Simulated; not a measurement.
# Surface bands of Cu(111), 9 layers, H below

Aim: the slab bands of Cu(111), 9 layers, H below, with their weight on the outer layers.

Main program and level: unnamed code; plane-wave DFT, PBE, built-in PAW, in the first sound run; inputs show where later runs differ.

### Step 1. Set-up

The cell holds 10 atoms: 9 Cu and 1 H. Its edges and angles: a = 2.553 Å, b = 2.553 Å, c = 35.574 Å, α = 90.0°, β = 90.0°, γ = 60.0°. Vacuum lies along c.

### Step 2. Relaxing the slab

The structure is relaxed first, because levels and dipoles at a surface follow the positions of the outer atoms.

Input file input.yaml:

```yaml
crystal:
  lattice:
    - [2.5526554801, 0.0, 0.0]
    - [1.27632774, 2.2106644929, 0.0]
    - [0.0, 0.0, 35.5738757742]
  atoms:
    - { symbol: Cu, position: [0.3333333333, 0.3333333333, 0.2782941072] }
    - { symbol: Cu, position: [0.6666666667, 0.6666666667, 0.3368830135] }
    - { symbol: Cu, position: [0.0, 0.0, 0.3954719197] }
    - { symbol: Cu, position: [0.3333333333, 0.3333333333, 0.4540608259] }
    - { symbol: Cu, position: [0.6666666667, 0.6666666667, 0.5126497321] }
    - { symbol: Cu, position: [0.0, 0.0, 0.5712386384] }
    - { symbol: Cu, position: [0.3333333333, 0.3333333333, 0.6298275446] }
    - { symbol: Cu, position: [0.6666666667, 0.6666666667, 0.6884164508] }
    - { symbol: Cu, position: [0.0, 0.0, 0.747005357] }
    - { symbol: H, position: [0.0, 0.0, 0.252994643] }
kpoints:
  mp_grid: { grid: [18, 18, 1] }
hamiltonian:
  xc: pbe
scf:
  occupations: { method: fermi_dirac, width: 0.1 }
  convergence: { dr2_threshold: 1.0e-08 }
efield:
  axis: 3
  dipole_correction: true
  ramp_position: 0.97
  ramp_width: 0.06
relax:
  f_tol: 0.01
  max_steps: 60
  constraints: [{ sites: [2, 3, 4, 5] }]
output:
  write_potential: true
  write_density: true
  volumetric_format: npy
```

Started as:

```bash
$ dft run input.yaml --threads 4 --pin off --max-ram 12288MiB --backend cpu --events-out ev --progress --plain --runs-dir out
```

Numbers of over 12 decimals in the logs are rounded to 6 here.

Log:

```text
Engine: dft, aarch64-unknown-linux-gnu
Pseudopotentials: kind: paw
Pseudopotential: Cu, paw, valence charge 19, recommended cutoff 420 eV (normal), Cu.paw
Pseudopotential: H, paw, valence charge 1, recommended cutoff 420 eV (normal), H.paw
Functional definition: PBE
  parameter kappa = 0.804
  parameter beta = 0.066725
  exchange = pbe_x(kappa = kappa, mu = beta*pi^2/3)
  correlation = pbe_c(beta = beta)
Crystal: 10 atoms, lattice volume = 200.746 Å³
Basis set: ecut = 420 eV, 3989 PW (Γ), exchange–correlation on 36×36×480 points (8 copies of the dense FFT grid, shifted against one another)
Bands: 104, of which v1, the nominal top of the filled ones, is band 86 counted from 1 (85 counted from 0)
Symmetry: 6 space group operations
Space group: P3m1 (ITA 156), of the structure as read, at distance tolerance 5.9e-5 Å
k-points: 37 of 324 (time reversal used)
Non-local potential: Cu, projectors of the file, l = 0: 3, l = 1: 2, l = 2: 3, l = 3: 1
Non-local potential: H, projectors of the file, l = 0: 2, l = 1: 1
PAW form: soft (Blöchl's): semilocal exchange-correlation on the pseudo side does not see the compensation charge
PAW one-centre angular grid: Cu, 590 points (default); XC on 64 Gauss nodes
PAW one-centre angular grid: H, 110 points (default); XC on 64 Gauss nodes
Initial density: superposition of atomic densities (neutral atoms: chi_scale 0, normalization atom), corrected by the library's trained network
Initial wavefunctions: pseudopotential atomic-orbital guess
Functional: x = pbe(κ = 0.804, μ = 0.219515), c = pbe(β = 0.066725)
SCF iter   1: F=—  HF=-59641.710447 eV  |F-HF|=—  |Δ(HF+E_count)|=         —  Δρ=7.78e-3  dr2=2.15e0  ethr=1.77e-3  p=-0.017 e·Å  D=-1.58e-2 V/Å  ΔV_dip=0.56 eV  dr2_dipole=1.21e0  V_vac-E_F(+/−)=4.79/4.23 eV  ⟨swp⟩=6.7  Hψ=15325  notcnv=0  defer=163
efield: sawtooth ramp at fractional position 0.9700 (set: `efield.ramp_position`, or a place that a band, a saddle search or an elastic batch's reference lends), width 0.0600; the density the first Hamiltonian is built on has a dipole p = -0.017 e·Å; the dipole correction subtracts the counter field D = -1.58e-2 V/Å, which shifts the + side's vacuum level by +0.56 eV against the − side's; the planar-averaged density in the ramp window peaks in size at 5.9e-5 e/Å³
preconditioner: auto → LDOS  [metal: Δε(μ)=0.044 eV  Ē_g=9.350 eV  σ=0.100 eV  W_gap=0.11  n_scr=30 (ndim 8)  ℏωp=26.2 eV  f_vac=0.445  D(μ)=2.83/eV (n_scr^D=18)  β→1.0]
SCF iter   2: F=—  HF=-59641.668555 eV  |F-HF|=—  |Δ(HF+E_count)|=   4.19e-2  Δρ=3.71e-3  dr2=3.43e-2  ethr=1.25e-3  p=0.003 e·Å  D=2.31e-3 V/Å  ΔV_dip=-0.08 eV  dr2_dipole=7.70e-3  V_vac-E_F(+/−)=4.84/4.92 eV  ⟨swp⟩=2.4  Hψ=4710  notcnv=0  defer=230
SCF iter   3: F=—  HF=-59641.673659 eV  |F-HF|=—  |Δ(HF+E_count)|=   5.10e-3  Δρ=4.54e-3  dr2=2.62e-2  ethr=2.00e-5  p=0.003 e·Å  D=2.46e-3 V/Å  ΔV_dip=-0.09 eV  dr2_dipole=2.02e-3  V_vac-E_F(+/−)=4.79/4.87 eV  ⟨swp⟩=2.1  Hψ=7019  notcnv=0  defer=224
SCF iter   4: F=—  HF=-59641.668467 eV  |F-HF|=—  |Δ(HF+E_count)|=   5.19e-3  Δρ=5.05e-4  dr2=4.17e-4  ethr=1.52e-5  p=0.002 e·Å  D=1.60e-3 V/Å  ΔV_dip=-0.06 eV  dr2_dipole=5.33e-5  V_vac-E_F(+/−)=4.80/4.86 eV  ⟨swp⟩=2.0  Hψ=5317  notcnv=0  defer=224
SCF iter   5: F=—  HF=-59641.668597 eV  |F-HF|=—  |Δ(HF+E_count)|=   1.31e-4  Δρ=3.42e-4  dr2=1.45e-4  ethr=2.42e-7  p=0.002 e·Å  D=1.59e-3 V/Å  ΔV_dip=-0.06 eV  dr2_dipole=1.27e-6  V_vac-E_F(+/−)=4.81/4.87 eV  ⟨swp⟩=2.9  Hψ=7060  notcnv=0  defer=224
SCF iter   6: F=—  HF=-59641.668637 eV  |F-HF|=—  |Δ(HF+E_count)|=   3.98e-5  Δρ=1.01e-4  dr2=1.67e-5  ethr=8.42e-8  p=0.002 e·Å  D=1.65e-3 V/Å  ΔV_dip=-0.06 eV  dr2_dipole=2.80e-6  V_vac-E_F(+/−)=4.81/4.87 eV  ⟨swp⟩=2.0  Hψ=5540  notcnv=0  defer=224
SCF iter   7: F=—  HF=-59641.668623 eV  |F-HF|=—  |Δ(HF+E_count)|=   1.38e-5  Δρ=4.13e-5  dr2=2.99e-6  ethr=9.70e-9  p=0.002 e·Å  D=1.68e-3 V/Å  ΔV_dip=-0.06 eV  dr2_dipole=2.74e-7  V_vac-E_F(+/−)=4.81/4.87 eV  ⟨swp⟩=2.0  Hψ=5527  notcnv=0  defer=224
SCF iter   8: F=—  HF=-59641.668586 eV  |F-HF|=—  |Δ(HF+E_count)|=   3.70e-5  Δρ=2.43e-5  dr2=1.39e-6  ethr=1.74e-9  p=0.002 e·Å  D=1.69e-3 V/Å  ΔV_dip=-0.06 eV  dr2_dipole=3.93e-8  V_vac-E_F(+/−)=4.81/4.87 eV  ⟨swp⟩=2.2  Hψ=5619  notcnv=0  defer=220
SCF iter   9: F=—  HF=-59641.668588 eV  |F-HF|=—  |Δ(HF+E_count)|=   1.33e-6  Δρ=7.12e-6  dr2=1.32e-7  ethr=8.09e-10  p=0.002 e·Å  D=1.69e-3 V/Å  ΔV_dip=-0.06 eV  dr2_dipole=1.33e-8  V_vac-E_F(+/−)=4.81/4.87 eV  ⟨swp⟩=2.0  Hψ=5291  notcnv=0  defer=220
SCF iter  10: F=—  HF=-59641.668588 eV  |F-HF|=—  |Δ(HF+E_count)|=   8.89e-8  Δρ=4.47e-6  dr2=4.13e-8  ethr=7.66e-11  p=0.002 e·Å  D=1.68e-3 V/Å  ΔV_dip=-0.06 eV  dr2_dipole=5.92e-9  V_vac-E_F(+/−)=4.81/4.87 eV  ⟨swp⟩=2.0  Hψ=5469  notcnv=0  defer=220
SCF iter  11: F=—  HF=-59641.668588 eV  |F-HF|=—  |Δ(HF+E_count)|=   1.12e-7  Δρ=1.88e-6  dr2=1.84e-8  ethr=2.40e-11  p=0.002 e·Å  D=1.68e-3 V/Å  ΔV_dip=-0.06 eV  dr2_dipole=5.71e-9  V_vac-E_F(+/−)=4.81/4.87 eV  ⟨swp⟩=2.0  Hψ=5312  notcnv=0  defer=220
SCF iter  12: F=-59641.668588 eV  HF=-59641.668588 eV  |F-HF|=6.06e-9  |Δ(HF+E_count)|=   6.75e-8  Δρ=1.66e-6  dr2=8.19e-9  ethr=5.81e-12  p=0.002 e·Å  D=1.68e-3 V/Å  ΔV_dip=-0.06 eV  dr2_dipole=1.62e-9  V_vac-E_F(+/−)=4.81/4.87 eV  ⟨swp⟩=8.6  Hψ=24018  notcnv=0
SCF 1 converged in 12 iterations: F = -59641.668588 eV  dr2 = 8.19e-9
  greatest PAW one-centre occupation: 1.000 electrons in one spin orbital (limit 2), on the Cu atom at site 8 (counted from 0), in its partial waves of l = 0
relax step   1: F+E_penalty+E_count = -59641.66858783 eV  Δ(F+E_penalty+E_count) = +0.000e0 eV  max|allowed force component| = 5.161e-1 eV/Å  Δτ_max = 0.0000 Å  (12 SCF iters, accepted)
Initial density: handed on by an earlier stage of this run
Initial wavefunctions: those handed on with the density
iter 1 solved again at ethr=6.19e-6 eV; its pass at ethr=3.10e-3 eV (dr2=1.07e-2 eV) is discarded
SCF iter   1: F=—  HF=-59641.684988 eV  |F-HF|=—  |Δ(HF+E_count)|=         —  Δρ=2.76e-3  dr2=8.95e-3  ethr=6.19e-6  p=0.002 e·Å  D=1.68e-3 V/Å  ΔV_dip=-0.06 eV  dr2_dipole=1.42e-3  V_vac-E_F(+/−)=4.81/4.87 eV  ⟨swp⟩=2.8  Hψ=13456  notcnv=0  defer=277
[...]
SCF iter  10: F=—  HF=-59641.689745 eV  |F-HF|=—  |Δ(HF+E_count)|=   1.39e-7  Δρ=2.98e-6  dr2=2.51e-8  ethr=4.37e-11  p=0.000 e·Å  D=4.20e-4 V/Å  ΔV_dip=-0.01 eV  dr2_dipole=2.39e-9  V_vac-E_F(+/−)=4.82/4.83 eV  ⟨swp⟩=2.0  Hψ=5384  notcnv=0  defer=278
SCF iter  11: F=-59641.689745 eV  HF=-59641.689745 eV  |F-HF|=2.22e-8  |Δ(HF+E_count)|=   3.88e-8  Δρ=1.26e-6  dr2=6.15e-9  ethr=5.81e-12  p=0.000 e·Å  D=4.19e-4 V/Å  ΔV_dip=-0.01 eV  dr2_dipole=1.09e-10  V_vac-E_F(+/−)=4.82/4.83 eV  ⟨swp⟩=8.7  Hψ=24589  notcnv=0
SCF 3 converged in 11 iterations: F = -59641.689745 eV  dr2 = 6.15e-9
relax step   3: F+E_penalty+E_count = -59641.68974547 eV  Δ(F+E_penalty+E_count) = -8.252e-3 eV  max|allowed force component| = 2.422e-2 eV/Å  Δτ_max = 0.0653 Å  (11 SCF iters, accepted)
SCF iter   1: F=—  HF=-59641.689966 eV  |F-HF|=—  |Δ(HF+E_count)|=         —  Δρ=4.90e-4  dr2=2.44e-4  ethr=2.79e-6  p=0.000 e·Å  D=4.19e-4 V/Å  ΔV_dip=-0.01 eV  dr2_dipole=1.60e-5  V_vac-E_F(+/−)=4.82/4.83 eV  ⟨swp⟩=4.1  Hψ=7541  notcnv=0  defer=278
efield: sawtooth ramp at fractional position 0.9700 (set: `efield.ramp_position`, or a place that a band, a saddle search or an elastic batch's reference lends), width 0.0600; the density the first Hamiltonian is built on has a dipole p = 0.000 e·Å; the dipole correction subtracts the counter field D = 4.19e-4 V/Å, which shifts the + side's vacuum level by -0.01 eV against the − side's; the planar-averaged density in the ramp window peaks in size at 5.3e-5 e/Å³
preconditioner: auto → LDOS  [metal: Δε(μ)=0.050 eV  Ē_g=9.439 eV  σ=0.100 eV  W_gap=0.12  n_scr=30 (ndim 8)  ℏωp=26.2 eV  f_vac=0.442  D(μ)=2.76/eV (n_scr^D=16)  β→1.0]
SCF iter   2: F=—  HF=-59641.689883 eV  |F-HF|=—  |Δ(HF+E_count)|=   8.33e-5  Δρ=1.53e-4  dr2=1.05e-4  ethr=1.42e-7  p=0.000 e·Å  D=2.98e-4 V/Å  ΔV_dip=-0.01 eV  dr2_dipole=2.47e-5  V_vac-E_F(+/−)=4.82/4.83 eV  ⟨swp⟩=2.6  Hψ=7827  notcnv=0  defer=278
SCF iter   3: F=—  HF=-59641.689869 eV  |F-HF|=—  |Δ(HF+E_count)|=   1.43e-5  Δρ=1.63e-4  dr2=4.83e-5  ethr=6.09e-8  p=0.000 e·Å  D=4.25e-4 V/Å  ΔV_dip=-0.02 eV  dr2_dipole=1.01e-5  V_vac-E_F(+/−)=4.82/4.83 eV  ⟨swp⟩=2.5  Hψ=6802  notcnv=0  defer=278
SCF iter   4: F=—  HF=-59641.689849 eV  |F-HF|=—  |Δ(HF+E_count)|=   1.97e-5  Δρ=8.67e-5  dr2=8.64e-6  ethr=2.81e-8  p=0.000 e·Å  D=3.91e-4 V/Å  ΔV_dip=-0.01 eV  dr2_dipole=1.32e-7  V_vac-E_F(+/−)=4.82/4.83 eV  ⟨swp⟩=2.4  Hψ=6824  notcnv=0  defer=278
SCF iter   5: F=—  HF=-59641.689802 eV  |F-HF|=—  |Δ(HF+E_count)|=   4.72e-5  Δρ=2.31e-5  dr2=7.19e-7  ethr=5.03e-9  p=0.000 e·Å  D=3.71e-4 V/Å  ΔV_dip=-0.01 eV  dr2_dipole=4.30e-9  V_vac-E_F(+/−)=4.82/4.83 eV  ⟨swp⟩=2.9  Hψ=6879  notcnv=0  defer=278
SCF iter   6: F=—  HF=-59641.689802 eV  |F-HF|=—  |Δ(HF+E_count)|=   1.20e-8  Δρ=6.69e-6  dr2=8.80e-8  ethr=4.18e-10  p=0.000 e·Å  D=3.72e-4 V/Å  ΔV_dip=-0.01 eV  dr2_dipole=4.05e-9  V_vac-E_F(+/−)=4.82/4.83 eV  ⟨swp⟩=2.6  Hψ=6459  notcnv=0  defer=278
SCF iter   7: F=—  HF=-59641.689802 eV  |F-HF|=—  |Δ(HF+E_count)|=   2.69e-8  Δρ=2.59e-6  dr2=1.29e-8  ethr=5.11e-11  p=0.000 e·Å  D=3.71e-4 V/Å  ΔV_dip=-0.01 eV  dr2_dipole=2.13e-9  V_vac-E_F(+/−)=4.82/4.83 eV  ⟨swp⟩=2.3  Hψ=5518  notcnv=0  defer=278
SCF iter   8: F=-59641.689802 eV  HF=-59641.689802 eV  |F-HF|=9.50e-9  |Δ(HF+E_count)|=   3.90e-8  Δρ=2.34e-6  dr2=9.25e-9  ethr=5.81e-12  p=0.000 e·Å  D=3.69e-4 V/Å  ΔV_dip=-0.01 eV  dr2_dipole=1.94e-9  V_vac-E_F(+/−)=4.82/4.83 eV  ⟨swp⟩=9.2  Hψ=26204  notcnv=0
SCF 4 converged in 8 iterations: F = -59641.689802 eV  dr2 = 9.25e-9
relax step   4: F+E_penalty+E_count = -59641.68980183 eV  Δ(F+E_penalty+E_count) = -5.636e-5 eV  max|allowed force component| = 3.018e-3 eV/Å  Δτ_max = 0.0074 Å  (8 SCF iters, accepted)
NSCF: frozen V_eff on 37 k-points
the band table was solved once a step of the walk had ended and its energy, with any forces and stress, was formed, with the checks that follow a solve (19834 applications of the Hamiltonian). They found nothing against the state; the energy, forces and stress were not computed again (output.eigenvalues in the input reference)
WARN: The output density's exchange-correlation potential varies sharply where the density is thin. Do not read a vacuum level from v_tot or v_xc, or from such a field of the output density. On a cell that repeats whose density bears no net charge and no dipole along the vacuum's axis use v_es (v_loc + v_h of the components); under efield.dipole_correction with no amplitude use v_es + v_field, which holds any externa [...]
SCF converged after 8 iterations
Free energy (F): -59641.689802 eV
Harris-Foulkes:  -59641.689802 eV  (|F-HF|=9.50e-9)
Internal energy: -59641.597539 eV  (E = F + TS)
E sigma→0 (E₀):  -59641.643670 eV
Entropy (-TS):   -0.092263 eV (-9.226 meV/atom)
Fermi energy:    6.739704 eV
Dipole field:    D = 0.000310 V/Å  (p = 0.000344 e·Å, saw-weighted, corrected)
Work function:   Φ+ = 4.8170 eV   Φ− = 4.8279 eV
Levels:          The Fermi level and band energies are counted from a zero that moves with the ramp; work functions are not
--- Per-component energies (eV) ---
  E_band       = -4947.550988
  E_kinetic    = 2711.806598
  E_local      = -655921.908364  (includes V_loc(G=0)·N_el)
  E_nonlocal   = 3510.843846
  E_hartree    = 324935.257778
  E_xc         = -814.078601
  E_vxc        = -1050.489072  (∫ρ·V_xc dr)
  E_paw        = -14967.018512  (= ΣΔE_a)
  E_vpaw       = -4068.291329  (= ΣTr[D̂ρ^β])
  E_aug_tail   = 0.001572  (compensation charges beyond the density's cutoff)
  E_efield     = 0.000000  (sawtooth field / dipole correction)
  E_vefield    = -0.020777  (∫n·V_field dr)
  E_ewald      = 280903.498143
  E_smearing   = -0.092263  (= −TS)
  E_closure    = -0.000000  (closes the sum)
  Σ components = -59641.689802   (vs F -59641.689802, Δ=0.00e0)
--- Forces (eV/Å), atoms counted from 1 ---
  atom   1  Cu     0.00000000    -0.00000000     0.00106401
  atom   2  Cu     0.00000000     0.00000000    -0.00301836
  atom   3  Cu    -0.00000000     0.00000000    -0.07634137
  atom   4  Cu     0.00000000     0.00000000     0.00458241
  atom   5  Cu     0.00000000    -0.00000000    -0.01134900
  atom   6  Cu     0.00000000    -0.00000000     0.08342802
  atom   7  Cu     0.00000000     0.00000000    -0.00012755
  atom   8  Cu    -0.00000000     0.00000000    -0.00036217
  atom   9  Cu    -0.00000000     0.00000000    -0.00001949
  atom  10  H      0.00000000     0.00000000     0.00215602
  max |Σ_I F_I| component: 1.25e-5 eV/Å
--- Band table (eV; the first three rows and the last of 37) ---
  k-point 0: bands = [... 82 lower, 4.8226, 4.9670, 4.9670, 5.0865, 5.0865, 5.0910, 5.1607, 5.1607, ... 14 higher]
  k-point 1: bands = [... 82 lower, 4.8253, 4.9113, 4.9690, 5.0062, 5.0889, 5.1621, 5.2142, 5.6883, ... 14 higher]
  k-point 2: bands = [... 82 lower, 4.8312, 4.9144, 4.9738, 5.0950, 5.1663, 5.2101, 5.6593, 6.3402, ... 14 higher]
  k-point 36: bands = [... 82 lower, 10.0441, 10.0511, 10.0600, 10.1831, 10.1942, 10.2174, 10.4923, 10.5452, ... 14 higher]
--- Relaxed structure (4 steps of the walk, 4 accepted, 0 SCFs on fresh bases) ---
  F+E_penalty+E_count = -59641.68980183 eV   max|allowed force component| = 3.018e-3 eV/Å
  atoms:
    - { symbol: Cu, position: [0.333333, 0.333333, 0.275140] }
    - { symbol: Cu, position: [0.666667, 0.666667, 0.336469] }
    - { symbol: Cu, position: [0.0, 0.0, 0.3954719197] }
    - { symbol: Cu, position: [0.333333, 0.333333, 0.4540608259] }
    - { symbol: Cu, position: [0.666667, 0.666667, 0.5126497321] }
    - { symbol: Cu, position: [0.0, 0.0, 0.5712386384] }
    - { symbol: Cu, position: [0.333333, 0.333333, 0.630303] }
    - { symbol: Cu, position: [0.666667, 0.666667, 0.689185] }
    - { symbol: Cu, position: [1.2528237404275823e-18, 0, 0.747815] }
    - { symbol: H, position: [-2.5238591150107528e-18, 0, 0.251363] }
```

It took 2 min on 4 threads of Arm Neoverse V1, shared host; peak memory 1.1 GiB.

Step by step:

```
step  energy less that of the first step (eV)  largest force component (eV/Å)
   1                                   0.0000                          0.5161
   2                                  -0.0129                          0.3103
   3                                  -0.0212                          0.0242
   4                                  -0.0212                          0.0030
```

Forces are held to the 6 operations that the run works with; a distortion that breaks them can't arise in this run.

The atoms that moved most (Å):

```
atom     dx     dy      dz  length
 Cu1  0.000  0.000  -0.112   0.112
 H10  0.000  0.000  -0.058   0.058
 Cu9  0.000  0.000   0.029   0.029
 Cu8  0.000  0.000   0.027   0.027
 Cu7  0.000  0.000   0.017   0.017
 Cu2  0.000  0.000  -0.015   0.015
```

The relaxed structure:

```cif
data_structure
_symmetry_space_group_name_H-M 'P 1'
_symmetry_Int_Tables_number 1
_cell_length_a 2.5527
_cell_length_b 2.5527
_cell_length_c 35.5739
_cell_angle_alpha 90.000
_cell_angle_beta 90.000
_cell_angle_gamma 60.000
_cell_volume 200.75
loop_
_atom_site_label
_atom_site_type_symbol
_atom_site_fract_x
_atom_site_fract_y
_atom_site_fract_z
_atom_site_occupancy
Cu1 Cu 0.33333 0.33333 0.27514 1
Cu2 Cu 0.66667 0.66667 0.33647 1
Cu3 Cu 0.00000 0.00000 0.39547 1
Cu4 Cu 0.33333 0.33333 0.45406 1
Cu5 Cu 0.66667 0.66667 0.51265 1
Cu6 Cu 0.00000 0.00000 0.57124 1
Cu7 Cu 0.33333 0.33333 0.63030 1
Cu8 Cu 0.66667 0.66667 0.68918 1
Cu9 Cu 0.00000 0.00000 0.74782 1
H10 H 0.00000 0.00000 0.25136 1
```

Numbers from this step:

```yaml
energy_at_zero_smearing: -59641.6437 eV
work_function_upper_face: 4.817 eV
```

The relaxation took 4 steps and lowered the energy by 0.021 eV; the largest force on the free atoms ends at 0.0030 eV/Å.

The work function of the upper face is 4.82 eV.

[end of part 1 of 3]

[Logs are printed without paths, hosts, clocks, repeated set-up lines and the standing remarks that a program may print on its own settings, such as how far it seeks lower states.]

[Hosts, paths, dates, database ids (printed as entryN), source tags and the programs' standing remarks are cut or masked in the printed files.]

[Maps of the electrostatic potential energy from the program leave out the sawtooth potential of an applied field or a dipole correction, so their vacuum need not be flat; planar profiles and work functions include it.]
